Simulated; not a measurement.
# 1T-TaS2 bilayer (AA) in a perpendicular field, part 3 of 3

Wanted: the out-of-plane response of the 1T-TaS2 bilayer (AA). A positive field points along +c.

Plane-wave DFT, r2SCAN-D4, built-in PAW.

So far. Step 6 (Single point, field 0.5 V/Å): The dipole is 0.297 e·Å. Step 7 (Atoms held, field -0.3 V/Å): The dipole is -0.178 e·Å.

## (8) Response, atoms held

This step: plane-wave DFT, r2SCAN-D4, built-in PAW; response to a field along the normal, atoms held.

The dipoles give the slope, and the difference of two potentials shows where the field is screened.

Numbers from this step:

| Item | Value |
| --- | --- |
| equivalent conductor thickness p/(ε₀AE) | 10.90 Å |
| distance between the outer atoms | 9.054 Å |

The dipole of the cell by applied field:

```
applied field (V/Å)  dipole of the cell (e·Å)
             -0.300                    -0.178
             -0.100                   -0.0594
              0.000                         0
              0.100                    0.0594
              0.500                     0.297
```

Local field over the applied field, running mean. From the potentials at -0.1 and 0.1 V/Å; running mean over 2.5 Å. Local field over applied field against z:

```
z (Å)  local field over applied field
  4.5                           0.999
  5.0                           0.998
  5.5                           0.993
  6.0                           0.978
  6.5                           0.936
  7.0                           0.840
  7.5                           0.688
  8.0                           0.514
  8.5                           0.335
  9.0                           0.184
  9.5                          0.0894
 10.0                          0.0474
 10.5                          0.0272
 11.0                          0.0195
 11.5                          0.0121
 12.0                         0.00200
 12.5                        -0.00240
 13.0                        -0.00284
 13.5                        -0.00246
 14.0                        -0.00279
 14.5                        -0.00263
 15.0                         0.00128
 15.5                          0.0108
 16.0                          0.0190
 16.5                          0.0256
 17.0                          0.0447
 17.5                          0.0828
 18.0                           0.170
 18.5                           0.317
 19.0                           0.495
 19.5                           0.670
 20.0                           0.826
 20.5                           0.928
 21.0                           0.975
 21.5                           0.992
 22.0                           0.998
 22.5                           0.999
```

Electrons, planar mean, per unit field. Table of induced electron density by z:

z (Å), induced electron density (e/Å³ per V/Å) and a bar from the least value:
```
      4.5    0.00000 ###############
      5.0    0.00001 ###############
      5.5    0.00003 ###############
      6.0    0.00009 ###############
      6.5    0.00029 ################
      7.0    0.00089 ###################
      7.5    0.00220 ########################
      8.0    0.00365 ##############################
      8.5    0.00238 #########################
      9.0    0.00083 ##################
      9.5    0.00067 ##################
     10.0   -0.00068 ############
     10.5    0.00035 ################
     11.0    0.00020 ################
     11.5    0.00022 ################
     12.0    0.00007 ###############
     12.5   -0.00008 ###############
     13.0   -0.00008 ###############
     13.5    0.00000 ###############
     14.0    0.00007 ###############
     14.5    0.00009 ###############
     15.0   -0.00005 ###############
     15.5   -0.00019 ##############
     16.0   -0.00023 ##############
     16.5   -0.00044 #############
     17.0    0.00069 ##################
     17.5   -0.00053 #############
     18.0   -0.00086 ############
     18.5   -0.00208 #######
     19.0   -0.00368 
     19.5   -0.00238 #####
     20.0   -0.00099 ###########
     20.5   -0.00034 ##############
     21.0   -0.00010 ###############
     21.5   -0.00003 ###############
     22.0   -0.00001 ###############
     22.5    0.00000 ###############
```

By hand: between -0.1 and 0.1 V/Å the dipole changes by 0.1188 e·Å, a slope of 0.5942 e·Å²/V. A perfect conductor of thickness t has p = ε₀AEt, so t = 180.95 × 0.5942 / 9.866 = 10.90 Å (e/ε₀ = 180.95 V·Å, A in Å²).

The induced dipole is that of a conductor 10.90 Å thick.

## (9) Varying the input: scf.lower_state_search = "off"

This step: plane-wave DFT, r2SCAN-D4, built-in PAW.

A run with a changed input: it repeats the earlier run at 0.1 V/Å with scf.lower_state_search to off.

input.yaml reads:

```yaml
crystal:
  lattice:
    - [3.3751814187, 0.0, 0.0]
    - [-1.6875907093, 2.9229928509, 0.0]
    - [0.0, 0.0, 27.054295368]
  atoms:
    - { symbol: S, position: [0.6666666667, 0.3333333333, 0.3326643654] }
    - { symbol: Ta, position: [0.0, 0.0, 0.3886924687] }
    - { symbol: S, position: [0.3333333333, 0.6666666667, 0.4445798765] }
    - { symbol: S, position: [0.6666666667, 0.3333333333, 0.5554201235] }
    - { symbol: Ta, position: [0.0, 0.0, 0.6113075313] }
    - { symbol: S, position: [0.3333333333, 0.6666666667, 0.6673356346] }
kpoints:
  mp_grid: { grid: [18, 18, 1] }
  band_path:
    path: [[0, 0, 0], [0.5, 0, 0], [0.33333333, 0.33333333, 0], [0, 0, 0]]
    npoints: 16
hamiltonian:
  xc: r2scan
  dispersion: d4
scf:
  occupations: { method: fermi_dirac, width: 0.05 }
  convergence: { dr2_threshold: 1.0e-10 }
  lower_state_search: "off"
efield:
  axis: 3
  dipole_correction: true
  ramp_position: 0.9538
  ramp_width: 0.0924
  amplitude: 0.1
output:
  write_potential: true
  write_density: true
  volumetric_format: npy
```

The run is started by

```console
$ dft run input.yaml --threads 4 --pin off --max-ram 12288MiB --backend cpu --events-out ev --progress --plain --runs-dir out
```

Numbers of over 12 decimals in the logs are rounded to 6 here.

The program printed:

```text
[...]
Crystal: 6 atoms, lattice volume = 266.908 Å³
Basis set: ecut = 500 eV, 6771 PW (Γ), exchange–correlation on 100×100×800 points (64 copies of the dense FFT grid, shifted against one another)
Bands: 31, of which v1, the nominal top of the filled ones, is band 25 counted from 1 (24 counted from 0)
Symmetry: 6 space group operations
k-points: 37 of 324 (time reversal used)
[...]
SCF iter   1: F=-23509.910879 eV  HF=-23519.541837 eV  |F-HF|=9.63e0  |Δ(HF+E_count)|=         —  Δρ=9.01e-3  dr2=6.75e0  dr2_τ=1.07e-1  ethr=1.77e-3  p=0.000 e·Å  D=7.42e-15 V/Å  ΔV_dip=-0.00 eV  dr2_dipole=3.04e0  V_vac-E_F(+/−)=6.56/4.18 eV  ⟨swp⟩=8.9  Hψ=6444  notcnv=0  defer=6
[...]
SCF iter  10: F=-23519.474972 eV  HF=-23519.474972 eV  |F-HF|=2.22e-10  |Δ(HF+E_count)|=  3.93e-10  Δρ=7.49e-8  dr2=2.66e-11  dr2_τ=7.76e-13  ethr=1.00e-12  p=0.059 e·Å  D=4.03e-2 V/Å  ΔV_dip=-1.09 eV  dr2_dipole=5.75e-15  V_vac-E_F(+/−)=5.77/4.48 eV  ⟨swp⟩=8.7  Hψ=3651  notcnv=0
SCF 1 converged in 10 iterations: F = -23519.474972 eV  dr2 = 2.66e-11
[...]
SCF converged after 10 iterations
Free energy (F): -23519.474972 eV
[...]
Internal energy: -23519.450306 eV  (E = F + TS)
E sigma→0 (E₀):  -23519.462639 eV
Entropy (-TS):   -0.024666 eV (-4.111 meV/atom)
Fermi energy:    1.619288 eV
Dipole field:    D = 0.040282 V/Å  (p = 0.059417 e·Å, saw-weighted, corrected)
Work function:   not extracted (applied field tilts the vacuum); planar V_es + V_field profile in the machine report
[...]
--- Band table (eV; the first three rows and the last of 37) ---
  k-point 0: bands = [... 21 lower, 0.5446, 0.6063, 0.6063, 1.6652, 1.6652, 1.6771, 1.6771, 1.9787, ... 2 higher]
  k-point 1: bands = [... 21 lower, 0.2066, 0.3379, 0.4023, 1.7480, 1.7625, 1.8854, 1.9004, 2.1038, ... 2 higher]
  k-point 2: bands = [... 21 lower, -0.4152, -0.0392, 0.0294, 1.6700, 1.7449, 2.3095, 2.3180, 2.4253, ... 2 higher]
  k-point 36: bands = [... 21 lower, -2.2613, -2.2486, -2.0068, 2.9916, 3.0205, 3.1859, 3.1870, 3.4858, ... 2 higher]
```

Wall time 17 s (4 threads of Intel Xeon Platinum 8488C (Sapphire Rapids), shared host); peak memory 1.3 GiB.

Numbers from this step:

```yaml
energy_at_zero_smearing: -23519.4626 eV
dipole_along_the_normal: 0.05942 e·Å
```

Electronic bands along the path, in eV, zero at the Fermi level:

```
  point  band 21  band 22  band 23  band 24  band 25  band 26  band 27  band 28
      Γ    -1.07    -1.07    -1.01    -1.01     0.05     0.05     0.06     0.06
halfway    -2.56    -2.35    -2.27    -2.15    -0.55    -0.41     1.59     1.60
      M    -3.41    -2.87    -2.38    -2.26    -1.17    -0.97     2.47     2.47
halfway    -3.91    -3.74    -3.32    -3.08    -0.02     0.23     2.20     2.26
      K    -3.89    -3.88    -3.87    -3.63     1.37     1.40     1.57     1.57
halfway    -3.46    -3.44    -2.42    -2.22     0.24     0.40     0.75     0.95
      Γ    -1.07    -1.07    -1.01    -1.01     0.05     0.05     0.06     0.06
```

```
                     quantity  this run  earlier run  difference
dipole along the normal (e·Å)   0.05942      0.05942           0
```

The dipole moves by under 0.5 % or 5e-5 e·Å.

Of the bands kept, 2 cross the Fermi level on this path.

## (10) A changed input: crystal.symmetry = {"detect": false}

Another changed input: it repeats the earlier run at 0.1 V/Å with crystal.symmetry to detect: false.

input.yaml: that of step 9 with these lines changed.

```diff
@@ -12,2 +12,3 @@
     - { symbol: S, position: [0.3333333333, 0.6666666667, 0.6673356346] }
+  symmetry: { detect: false }
 kpoints:
@@ -23,3 +24,2 @@
   convergence: { dr2_threshold: 1.0e-10 }
-  lower_state_search: "off"
 efield:
```

The program printed:

```text
[...]
Crystal: 6 atoms, lattice volume = 266.908 Å³
Basis set: ecut = 500 eV, 6771 PW (Γ), exchange–correlation on 100×100×800 points (64 copies of the dense FFT grid, shifted against one another)
Bands: 31, of which v1, the nominal top of the filled ones, is band 25 counted from 1 (24 counted from 0)
Symmetry: 1 space group operations
k-points: 164 of 324 (time reversal used)
[...]
SCF iter   1: F=—  HF=-23519.541960 eV  |F-HF|=—  |Δ(HF+E_count)|=         —  Δρ=9.01e-3  dr2=6.75e0  dr2_τ=1.07e-1  ethr=1.77e-3  p=0.000 e·Å  D=3.99e-14 V/Å  ΔV_dip=-0.00 eV  dr2_dipole=3.04e0  V_vac-E_F(+/−)=6.56/4.18 eV  ⟨swp⟩=9.0  Hψ=28319  notcnv=0  defer=23
[...]
SCF iter  10: F=-23519.474972 eV  HF=-23519.474972 eV  |F-HF|=2.76e-10  |Δ(HF+E_count)|=  3.57e-10  Δρ=7.57e-8  dr2=2.78e-11  dr2_τ=8.09e-13  ethr=1.00e-12  p=0.059 e·Å  D=4.03e-2 V/Å  ΔV_dip=-1.09 eV  dr2_dipole=4.80e-14  V_vac-E_F(+/−)=5.77/4.48 eV  ⟨swp⟩=8.6  Hψ=15942  notcnv=0
SCF 1 converged in 10 iterations: F = -23519.474972 eV  dr2 = 2.78e-11
[...]
SCF converged after 10 iterations
Free energy (F): -23519.474972 eV
[...]
Internal energy: -23519.450306 eV  (E = F + TS)
E sigma→0 (E₀):  -23519.462639 eV
Entropy (-TS):   -0.024666 eV (-4.111 meV/atom)
Fermi energy:    1.619288 eV
Dipole field:    D = 0.040282 V/Å  (p = 0.059416 e·Å, saw-weighted, corrected)
Work function:   not extracted (applied field tilts the vacuum); planar V_es + V_field profile in the machine report
[...]
--- Band table (eV; the first three rows and the last of 164) ---
  k-point 0: bands = [... 21 lower, 0.5446, 0.6063, 0.6063, 1.6652, 1.6652, 1.6771, 1.6771, 1.9787, ... 2 higher]
  k-point 1: bands = [... 21 lower, 0.2066, 0.3379, 0.4023, 1.7480, 1.7625, 1.8854, 1.9004, 2.1038, ... 2 higher]
  k-point 2: bands = [... 21 lower, -0.4152, -0.0392, 0.0294, 1.6700, 1.7449, 2.3095, 2.3180, 2.4253, ... 2 higher]
  k-point 163: bands = [... 21 lower, -1.2482, -0.7602, -0.6371, 0.4533, 0.6470, 4.0857, 4.0895, 4.6949, ... 2 higher]
```

Run time: 56 s. Hardware: 4 threads; peak memory 2.4 GiB; 3.7 min of CPU time.

The electronic bands at the labelled points (eV, zero at the Fermi level):

(Unchanged from step 9.)

```
                     quantity  this run  earlier run  difference
dipole along the normal (e·Å)   0.05942      0.05942     -2.4e-7
```

The dipole moves by under 0.5 % or 5e-5 e·Å.

Of the bands kept, 2 cross the Fermi level on this path.

## (11) Results

```yaml
gap_without_field: none
work_function_upper_face: 5.16 eV
equivalent_conductor_thickness_atoms_held: 10.9 Å
```

**Reading.** The induced dipole equals that of a perfect conductor 10.90 Å thick, while the outer atoms lie 9.05 Å apart. There is no gap over 0.03 eV, with or without the field. The first relaxation ran with spin and lost its moment, and the later runs have none; other magnetic states were not tried. Spin-orbit coupling is left out, which matters for the bands of elements this heavy.

[Logs are printed without paths, hosts, clocks, repeated set-up lines and the standing remarks that a program may print on its own settings, such as how far it seeks lower states.]

[Hosts, paths, dates, database ids (printed as entryN), source tags and the programs' standing remarks are cut or masked in the printed files.]

[Maps of the electrostatic potential energy from the program leave out the sawtooth potential of an applied field or a dipole correction, so their vacuum need not be flat; planar profiles and work functions include it.]
